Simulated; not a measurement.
# Tc of LuH2 (Fm-3m) from its phonons

Wanted: λ, ω_log and Tc of LuH2 (Fm-3m). The cell shown first is a relaxed one, from steps not shown here.

Calculated with an electronic-structure code; DFT PBEsol, scalar-relativistic, plane waves, PAW.

## 1. The cell after earlier relaxation steps

Symmetry: Fm-3m, No. 225, cubic system. Conventional cell: a = 4.958 Å, b = 4.958 Å, c = 4.958 Å, α = 90.00°, β = 90.00°, γ = 90.00°. Nearest to Lu lie 8 H at 2.15 Å. Nearest to H lie 4 Lu at 2.15 Å. Farther neighbours are not listed.

## 2. Coupling and resistivity: q 2×2×2, k 8×8×8, scattering 12×12×12

The run that gives the couplings also evaluates McMillan's and Allen and Dynes's formulas and, where asked, the Eliashberg equations, over a range of μ*.

The input, input.yaml:

```yaml
crystal:
  lattice:
    - [0.0, 2.479226057, 2.479226057]
    - [2.479226057, 0.0, 2.479226057]
    - [2.479226057, 2.479226057, 0.0]
  atoms:
    - { symbol: Lu, position: [0.0, 0.0, 0.0] }
    - { symbol: H, position: [0.25, 0.25, 0.25] }
    - { symbol: H, position: [0.75, 0.75, 0.75] }
kpoints:
  mp_grid: { grid: [8, 8, 8] }
hamiltonian:
  xc: pbesol
scf:
  occupations: { method: methfessel_paxton, width: 0.2 }
output:
  eigenvalues: true
phonons:
  method: dfpt
  qmesh: [2, 2, 2]
  temperatures: { t_max: 1000, t_step: 50 }
  qpath:
    path:
      - [[0.0, 0.0, 0.0], [0.5, 0.0, 0.5], [0.625, 0.25, 0.625]]
      - [[0.375, 0.375, 0.75], [0.0, 0.0, 0.0], [0.5, 0.5, 0.5], [0.5, 0.25, 0.75], [0.5, 0.0, 0.5]]
    npoints: 10
  electrical_resistivity:
    mesh: [12, 12, 12]
    temperatures: [20.0, 50.0, 77.0, 100.0, 150.0, 200.0, 300.0, 400.0, 600.0, 800.0]
  superconductivity: { mesh: [12, 12, 12] }
```

The run is started by

```console
dft run input.yaml --threads 4 --pin off --max-ram 10240MiB --backend cpu --events-out ev --progress --plain --runs-dir out
```

Numbers of over 12 decimals in the logs are rounded to 6 here.

What it wrote:

```text
Engine: dft, aarch64-unknown-linux-gnu
Pseudopotentials: kind: paw
Pseudopotential: Lu, paw, valence charge 25, recommended cutoff 420 eV (normal), Lu.paw
Pseudopotential: H, paw, valence charge 1, recommended cutoff 420 eV (normal), H.paw
Functional definition: PBEsol
  exchange = pbesol_x
  correlation = pbesol_c
Crystal: 3 atoms, lattice volume = 30.477 Å³
Basis set: ecut = 420 eV, 609 PW (Γ), exchange–correlation on 48×48×48 points (8 copies of the dense FFT grid, shifted against one another)
Bands: 18, of which v1, the nominal top of the filled ones, is band 14 counted from 1 (13 counted from 0)
Symmetry: 48 space group operations
k-points: 29 of 512
Non-local potential: Lu, projectors of the file, l = 0: 3, l = 1: 2, l = 2: 2, l = 3: 3
Non-local potential: H, projectors of the file, l = 0: 2, l = 1: 1
PAW form: soft (Blöchl's): semilocal exchange-correlation on the pseudo side does not see the compensation charge
PAW frozen core: Lu, regenerated for the run's functional, and the local potential with it (the file was generated under x = pbe(κ = 0.804, μ = 0.219515), c = pbe(β = 0.066725))
PAW one-centre angular grid: Lu, 590 points (default); XC on 64 Gauss nodes
PAW one-centre angular grid: H, 110 points (default); XC on 64 Gauss nodes
Initial density: superposition of atomic densities (neutral atoms: chi_scale 0, normalization atom), corrected by the library's trained network
Initial wavefunctions: pseudopotential atomic-orbital guess
Functional: x = pbesol(κ = 0.804, μ = 0.123457), c = pbesol(β = 0.046)
SCF iter   1: F=—  HF=-14644.947179 eV  |F-HF|=—  |Δ(HF+E_count)|=         —  Δρ=7.25e-3  dr2=1.02e-2  ethr=1.77e-3  ⟨swp⟩=5.3  Hψ=2929  notcnv=0
preconditioner: auto → none  [insulator: Δε(μ)=0.258 eV  Ē_g=14.387 eV  σ=0.200 eV  W_gap=0.64  n_scr=14 (ndim 8)  ℏωp=33.6 eV  f_vac=0.000  D(μ)=1.14/eV (n_scr^D=14)  ε∞_Penn≈6.5]
SCF iter   2: F=—  HF=-14644.942215 eV  |F-HF|=—  |Δ(HF+E_count)|=   4.96e-3  S|Δr|=    0.00e0  Δρ=2.47e-3  dr2=1.01e-3  ethr=3.76e-5  ⟨swp⟩=2.1  Hψ=1176  notcnv=0
SCF iter   3: F=—  HF=-14644.942068 eV  |F-HF|=—  |Δ(HF+E_count)|=   1.47e-4  S|Δr|=    0.00e0  Δρ=4.87e-4  dr2=6.29e-5  ethr=3.74e-6  ⟨swp⟩=2.0  Hψ=819  notcnv=0
SCF iter   4: F=—  HF=-14644.942023 eV  |F-HF|=—  |Δ(HF+E_count)|=   4.49e-5  S|Δr|=    0.00e0  Δρ=2.58e-4  dr2=8.12e-6  ethr=2.33e-7  ⟨swp⟩=3.3  Hψ=1202  notcnv=0
SCF iter   5: F=—  HF=-14644.942017 eV  |F-HF|=—  |Δ(HF+E_count)|=   5.93e-6  S|Δr|=    0.00e0  Δρ=8.08e-5  dr2=8.61e-7  ethr=3.01e-8  ⟨swp⟩=2.6  Hψ=999  notcnv=0
SCF iter   6: F=—  HF=-14644.942017 eV  |F-HF|=—  |Δ(HF+E_count)|=   4.22e-7  S|Δr|=    0.00e0  Δρ=1.31e-5  dr2=2.15e-8  ethr=3.19e-9  ⟨swp⟩=2.4  Hψ=834  notcnv=0
SCF iter   7: F=—  HF=-14644.942017 eV  |F-HF|=—  |Δ(HF+E_count)|=   8.24e-9  S|Δr|=    0.00e0  Δρ=2.37e-6  dr2=5.56e-10  ethr=7.98e-11  ⟨swp⟩=2.3  Hψ=839  notcnv=0
SCF iter   8: F=-14644.942017 eV  HF=-14644.942017 eV  |F-HF|=3.64e-12  |Δ(HF+E_count)|=  1.49e-10  S|Δr|=    0.00e0  Δρ=1.26e-7  dr2=2.75e-12  ethr=1.00e-12  ⟨swp⟩=9.4  Hψ=4088  notcnv=0
SCF 1 converged in 8 iterations: F = -14644.942017 eV  dr2 = 2.75e-12
  greatest PAW one-centre occupation: 0.998 electrons in one spin orbital (limit 2), on the Lu atom at site 0 (counted from 0), in its partial waves of l = 0
phonons: the bands overlap, so this run is a metal and interpolates without the dipole-dipole term. If the crystal is really an insulator or semiconductor, its LO-TO splitting is missing
NSCF: frozen V_eff on 29 k-points
WARN: eigensolver did not converge in 3 slots of this pass, the one above among them; of largest residual over every band (k=27): 1 band(s) unlocked (lowest unlocked band 17, counted from 0; max residual 5.77e-4 eV among the unlocked bands, 5.77e-4 eV over every band); of lowest unlocked band (k=8): band 17
NSCF: frozen V_eff on 59 k-points
DFPT response loops at q = (0, 0, 0) (fractional): preconditioner auto → Kerker (q_TF=auto, 2.674 Å⁻¹) (partly filled bands, converged f_vac=0.000); β = 1.00, the filter's whole step (`scf.mixing.beta` (0.50) is not read by the response loops under this deck's `scf.mixing.preconditioner`; to damp them name `kerker` or `kerker_dos`, under which they read `scf.mixing.beta`, and type it under 1.00, their step now; both keys bind the ground state too); Broyden in place of MSR1
NSCF: frozen V_eff on 300 k-points
DFPT response loops at q = (0, 0, -0.5) (fractional): mixed as the last ones told, above
NSCF: frozen V_eff on 190 k-points
DFPT response loops at q = (0, -0.5, -0.5) (fractional): mixed as the last ones told, above
SCF iter   1: F=—  HF=-14644.947179 eV  |F-HF|=—  |Δ(HF+E_count)|=         —  Δρ=7.25e-3  dr2=1.02e-2  ethr=1.77e-3  ⟨swp⟩=5.3  Hψ=2929  notcnv=0
SCF iter   2: F=—  HF=-14644.942215 eV  |F-HF|=—  |Δ(HF+E_count)|=   4.96e-3  S|Δr|=    0.00e0  Δρ=2.47e-3  dr2=1.01e-3  ethr=3.76e-5  ⟨swp⟩=2.1  Hψ=1176  notcnv=0
SCF iter   3: F=—  HF=-14644.942068 eV  |F-HF|=—  |Δ(HF+E_count)|=   1.47e-4  S|Δr|=    0.00e0  Δρ=4.87e-4  dr2=6.29e-5  ethr=3.74e-6  ⟨swp⟩=2.0  Hψ=819  notcnv=0
SCF iter   4: F=—  HF=-14644.942023 eV  |F-HF|=—  |Δ(HF+E_count)|=   4.49e-5  S|Δr|=    0.00e0  Δρ=2.58e-4  dr2=8.12e-6  ethr=2.33e-7  ⟨swp⟩=3.3  Hψ=1202  notcnv=0
SCF iter   5: F=—  HF=-14644.942017 eV  |F-HF|=—  |Δ(HF+E_count)|=   5.93e-6  S|Δr|=    0.00e0  Δρ=8.08e-5  dr2=8.61e-7  ethr=3.01e-8  ⟨swp⟩=2.6  Hψ=999  notcnv=0
SCF iter   6: F=—  HF=-14644.942017 eV  |F-HF|=—  |Δ(HF+E_count)|=   4.22e-7  S|Δr|=    0.00e0  Δρ=1.31e-5  dr2=2.15e-8  ethr=3.19e-9  ⟨swp⟩=2.4  Hψ=834  notcnv=0
SCF iter   7: F=—  HF=-14644.942017 eV  |F-HF|=—  |Δ(HF+E_count)|=   8.24e-9  S|Δr|=    0.00e0  Δρ=2.37e-6  dr2=5.56e-10  ethr=7.98e-11  ⟨swp⟩=2.3  Hψ=839  notcnv=0
SCF iter   8: F=-14644.942017 eV  HF=-14644.942017 eV  |F-HF|=3.64e-12  |Δ(HF+E_count)|=  1.49e-10  S|Δr|=    0.00e0  Δρ=1.26e-7  dr2=2.75e-12  ethr=1.00e-12  ⟨swp⟩=3.8  Hψ=2471  notcnv=0
SCF 2 converged in 8 iterations: F = -14644.942017 eV  dr2 = 2.75e-12
NSCF: frozen V_eff on 72 k-points
SCF converged after 8 iterations
Stability not checked: this state was not tested for a lower state beside it, because cold or Methfessel-Paxton smearing, or corrected tetrahedra, fill the levels in a way that the test cannot read (fill_not_monotonic; see scf.lower_state_search)
Free energy (F): -14644.942017 eV
Harris-Foulkes:  -14644.942017 eV  (|F-HF|=3.64e-12)
Internal energy: -14644.936841 eV  (E = F + TS)
E sigma→0 (E₀):  -14644.940723 eV
Entropy (-TS):   -0.005177 eV (-1.726 meV/atom)
Fermi energy:    13.814046 eV
--- Per-component energies (eV) ---
  E_band       = 11.975157
  E_kinetic    = 450.356496
  E_local      = -6700.430082  (includes V_loc(G=0)·N_el)
  E_nonlocal   = 583.038131
  E_hartree    = 2807.090250
  E_xc         = -236.515819
  E_vxc        = -283.680995  (∫ρ·V_xc dr)
  E_paw        = -7255.893453  (= ΣΔE_a)
  E_vpaw       = 348.513470  (= ΣTr[D̂ρ^β])
  E_aug_tail   = -0.002455  (compensation charges beyond the density's cutoff)
  E_ewald      = -4293.772075
  E_core_change = 1.192168  (= ΣΔE_core)
  E_smearing   = -0.005177  (= −TS)
  E_closure    = 0.000000  (closes the sum)
  Σ components = -14644.942017   (vs F -14644.942017, Δ=0.00e0)
--- Band table (eV; the first three rows and the last of 29) ---
  k-point 0: bands = [... 10 lower, 9.1084, 9.1084, 13.4849, 15.2124, 15.2124, 15.2124, 18.1861, 18.1861]
  k-point 1: bands = [... 10 lower, 9.0952, 9.1088, 12.1276, 15.4113, 15.4113, 17.0007, 17.9596, 17.9596]
  k-point 2: bands = [... 10 lower, 9.0726, 9.1098, 10.7657, 15.6267, 15.6267, 17.9983, 17.9983, 18.9904]
  k-point 28: bands = [... 10 lower, 9.0711, 9.4081, 9.4081, 12.6615, 15.6235, 20.1288, 20.5825, 20.5825]
--- Phonons (Γ-DFPT): 2 representative perturbations + reference (Σ response iterations 9) ---
  ASR residual: 1.180e-4 → 0.000e0 eV/Å²; symmetrization residual: 6.088e-9 eV/Å²
  ASR residual per site (eV/Å²): 1.18e-4 5.01e-5 5.01e-5
  Γ frequencies (cm⁻¹): 0.00 0.00 0.00 992.57 992.57 992.57 1182.67 1182.67 1182.67
--- Phonons (arbitrary-q DFPT): 3 irreducible q on the 2×2×2 mesh ---
  q = [0.0000, 0.0000, 0.0000] (star 1, of the zone-centre solve; hermiticity 1.69e-9, symmetrization 3.02e-12): -0.00 0.00 0.00 992.57 992.57 992.57 1182.67 1182.67 1182.67
  q = [0.0000, 0.0000, -0.5000] (star 4, 2 solved perturbations on 150 of 512 k-point pairs; hermiticity 4.70e-7, symmetrization 2.35e-7): 86.58 86.58 118.00 1024.18 1024.18 1032.16 1135.37 1135.37 1147.09
  q = [0.0000, -0.5000, -0.5000] (star 3, 4 solved perturbations in 308 linear systems a pass and spin channel, the states on 95 of 512 k-point pairs; hermiticity 1.13e-8, symmetrization 2.00e-10): 114.31 114.31 161.96 1022.78 1080.81 1080.81 1104.87 1104.87 1172.40
  sum rule: each row above includes the acoustic sum rule's correction from the zone centre's row sums; it moved no ω² by more than (3.68 cm⁻¹)²
  mesh force constants: q→R imaginary residual 1.40e-17; ASR residual 1.180e-4 → 0.000e0 eV/Å²; symmetrization residual 5.329e-15 eV/Å²
  interpolated dispersion: 62 rows × 9 modes
  density of states and harmonic sums: on the 22×22×22 q-mesh, interpolated from the force constants of a 2×2×2 supercell (no non-analytic term)
  largest difference from the sums on the solved wave vectors: F 7.26e-2 eV, S 1.05e-4 and C_V 3.22e-5 eV/K
  zero-point energy: 0.424630 eV/cell   skipped modes (ω ≤ 0): 3   left out of the sums: 3.13e-5 of the cell's modes: C_V's classical limit lies that fraction below 3 k_B per atom; for a crystal, a wire or a layer, F and S can be off by more, and a phonons.interpolated_qmesh denser along its periods is the remedy for the sampling
--- Electrical resistivity: potentials and phonons of a 2×2×2 supercell ---
  scattering by harmonic phonons alone, with no dipole-dipole term; scattering by other electrons, impurities, surfaces and spin disorder is left out, and so is spin–orbit coupling
  the resistivity is that of a variational response, whose dependence on the energy is improved iteratively
  at the Fermi level of each mesh (of a tensor a third of its trace):
           mesh   spin    states/(eV spin)  plasma energy (eV)         λ      λ_tr    ħω_log (meV)
       12×12×12                     0.2893              5.1114    0.2580    0.3336          24.977
          6×6×6                     0.2832              5.0575    0.2523    0.3233          25.310
          3×3×3                     0.2832              4.8072    0.2118    0.3150          28.499
  resistivity on the deck's mesh, µΩ·cm:
     T (K)       trace/3  mesh converged            xx            yy            zz    lowest order   relaxation time
     20.00     7.0094e-3              no     7.0094e-3     7.0094e-3     7.0094e-3       1.7518e-2         9.1476e-3
     50.00     5.8832e-1             yes     5.8832e-1     5.8832e-1     5.8831e-1       8.3040e-1         5.4427e-1
     77.00      1.7997e0             yes      1.7997e0      1.7997e0      1.7997e0        2.0447e0          1.5121e0
    100.00      2.8690e0             yes      2.8690e0      2.8690e0      2.8690e0        3.0873e0          2.3551e0
    150.00      5.0238e0             yes      5.0238e0      5.0238e0      5.0238e0        5.2605e0          4.0776e0
    200.00      7.0789e0             yes      7.0789e0      7.0789e0      7.0789e0        7.3894e0          5.7364e0
    300.00      1.1359e1             yes      1.1359e1      1.1359e1      1.1359e1        1.1904e1          9.2267e0
    400.00      1.6052e1             yes      1.6052e1      1.6052e1      1.6052e1        1.6881e1          1.3099e1
    600.00      2.6114e1             yes      2.6114e1      2.6114e1      2.6114e1        2.7497e1          2.1477e1
    800.00      3.6349e1             yes      3.6349e1      3.6349e1      3.6349e1        3.8266e1          3.0033e1
  mean free path at 20 K (of a tensor a third of its trace): 22026 nm by what each carries, 19632 by the Fermi surface alone
  mean free path at 50 K (of a tensor a third of its trace): 290 nm by what each carries, 234 by the Fermi surface alone
  mean free path at 77 K (of a tensor a third of its trace): 84.6 nm by what each carries, 76.5 by the Fermi surface alone
  mean free path at 100 K (of a tensor a third of its trace): 50.3 nm by what each carries, 48.0 by the Fermi surface alone
  mean free path at 150 K (of a tensor a third of its trace): 27.8 nm by what each carries, 27.4 by the Fermi surface alone
  mean free path at 200 K (of a tensor a third of its trace): 19.7 nm by what each carries, 19.4 by the Fermi surface alone
  mean free path at 300 K (of a tensor a third of its trace): 12.3 nm by what each carries, 12.1 by the Fermi surface alone
  mean free path at 400 K (of a tensor a third of its trace): 8.72 nm by what each carries, 8.57 by the Fermi surface alone
  mean free path at 600 K (of a tensor a third of its trace): 5.37 nm by what each carries, 5.27 by the Fermi surface alone
  mean free path at 800 K (of a tensor a third of its trace): 3.86 nm by what each carries, 3.79 by the Fermi surface alone
  the resistivity times a path that all electrons share, by the Fermi surface of the deck's mesh alone (a third of the trace): 1.376e-15 Ω·m²
  not converged in the mesh (λ; λ_tr; the resistivity at 20 K by 2.96 %): between neighbouring meshes, the two finest first, λ moves by 2.18 % and 16.08 %, λ_tr by 3.09 % and 2.56 % and the resistivity by up to 2.96 % and 14.00 %; an estimate, no bound, puts it up to 2.4e-7 % above the Boltzmann equation's exact value after up to 5 iterations (at most 30 are made, fewer where the estimate is under 1.0e-6 % of each spin channel's own resistivity)
  vibrations of 8 cells: unjudged by the run; compare a larger repeat
  the changes of the potential over all sites missed a rigid shift's by 0.00 % (the site terms' by 0.01 %)
  between the force constants' wavevectors the phonons are obtained by Fourier interpolation alone: along a vector of fewer than three repeats the shortest translation of the supercell is 7.012 Å, and under 7.500 Å the phonon self-energy is left out by default: enlarge phonons.supercell (under dfpt, phonons.qmesh)
--- Superconductivity: potentials and phonons of a 2×2×2 supercell ---
           mesh         λ    ħω_log (meV)  μ* declared at (meV)
       12×12×12    0.2580          24.977               70.338
          6×6×6    0.2523          25.310               71.098
          3×3×3    0.2118          28.499               77.452
  λ by the species' shares of the modes' patterns: Lu 0.1914, H 0.0666
  with the Fermi level up to 146.6 meV (the hardest mode) off, states and modes as they are: density of states 0.2777 to 0.2967 /eV of one spin and cell, λ 0.2510 to 0.2606
  transition temperature on the deck's mesh (K), isotropic and anisotropic, restricted to the Fermi surface (FSR) and over the full bandwidth (FBW), and the last with the density of states resolved in a narrower window:
        μ*   McMillan   Allen–Dynes      iso. FSR      iso. FBW    aniso. FSR    aniso. FBW  narrow window
      0.08      0.088         0.089    none_found    none_found         0.104         0.105          0.104
      0.10      0.024         0.024    none_found    none_found    none_found    none_found     none_found
      0.12      0.004         0.004    none_found    none_found    none_found    none_found     none_found
      0.13      0.001         0.001    none_found    none_found    none_found    none_found     none_found
      0.14      0.000         0.000    none_found    none_found    none_found    none_found     none_found
      0.16      0.000         0.000    none_found    none_found    none_found    none_found     none_found
      0.20      0.000         0.000    none_found    none_found    none_found    none_found     none_found
  none_found: no transition down to 0.1 K
  isotope coefficients −∂ln Tc/∂ln M under μ* = 0.13, the force constants as they are, of the isotropic transitions restricted to the Fermi surface and over the full bandwidth: Lu - and -, H - and -
  not converged in the mesh (λ): between neighbouring meshes, the two finest first, λ moves by 2.18 % and 16.08 % and the anisotropic transition temperature over the full bandwidth at μ* = 0.13 by nothing (neither mesh has one) and nothing (neither mesh has one); converged means that the two finest part by at most 2.00 % and 5.00 %
  vibrations of 8 cells: unjudged by the run; compare a larger repeat
  the changes of the potential over all sites missed a rigid shift's by 0.00 % (the site terms' by 0.01 %)
  between the force constants' wavevectors the phonons are obtained by Fourier interpolation alone: along a vector of fewer than three repeats the shortest translation of the supercell is 7.012 Å, and under 7.500 Å the phonon self-energy is left out by default: enlarge phonons.supercell (under dfpt, phonons.qmesh)
```

It took 39 s on 4 threads of Arm Neoverse N1, shared host; peak memory 0.56 GiB.

Reading the cycles: dr2 is the Hartree energy of the density residual (eV), the measure of convergence; HF is the Harris–Foulkes estimate of the energy, which meets the free energy F at convergence.

This step gave:

| Item | Value |
| --- | --- |
| volume per atom | 10.16 Å³ |
| metallic on mesh | yes |
| gap on the k-mesh | 0 eV |
| zero point energy | 0.4246 eV/cell |
| share of imaginary modes in the plain interpolation between solved wavevectors | 0 |
| highest frequency, solved or plainly interpolated | 1183 cm⁻¹ |
| Debye temperature (second moment) | 1656 K |
| resistivity at 300 K | 11.36 μΩ cm |
| coupling constant λ | 0.258 |
| density of states at the Fermi level | 0.2893 states/eV a spin and cell |
| log mean phonon energy ħω_log | 24.98 meV |
| transport coupling constant λ_tr | 0.3336, 0.3336, 0.3336 (xx, yy, zz) |
| Drude plasma energy | 5.111, 5.111, 5.111 eV (xx, yy, zz) |
| resistivity times mean free path | 13.76, 13.76, 13.76 × 10⁻¹⁶ Ω m² (xx, yy, zz) |
| second-moment phonon energy ħω₂ | 70.34 meV |

An empty cell: under 1 mK by a formula, or no transition down to the floor of the Eliashberg search. Transition temperatures:

| μ* | McMillan Tc (K) | Allen–Dynes Tc (K) | anisotropic Fermi-surface Tc (K) | anisotropic full bandwidth Tc (K) | anisotropic narrow window Tc (K) |
| --- | --- | --- | --- | --- | --- |
| 0.08 | 0.0877 | 0.0886 | 0.104 | 0.105 | 0.104 |
| 0.1 | 0.024 | 0.0243 | - | - | - |
| 0.12 | 0.00398 | 0.00401 | - | - | - |
| 0.13 | 0.00121 | 0.00122 | - | - | - |
| 0.14 | - | - | - | - | - |
| 0.16 | - | - | - | - | - |
| 0.2 | - | - | - | - | - |

(Continued in part 2 of 2.)

[Logs are printed without paths, hosts, clocks, repeated set-up lines and the standing remarks that a program may print on its own settings, such as how far it seeks lower states.]

[Hosts, paths, dates, database ids (printed as entryN), source tags and the programs' standing remarks are cut or masked in the printed files.]
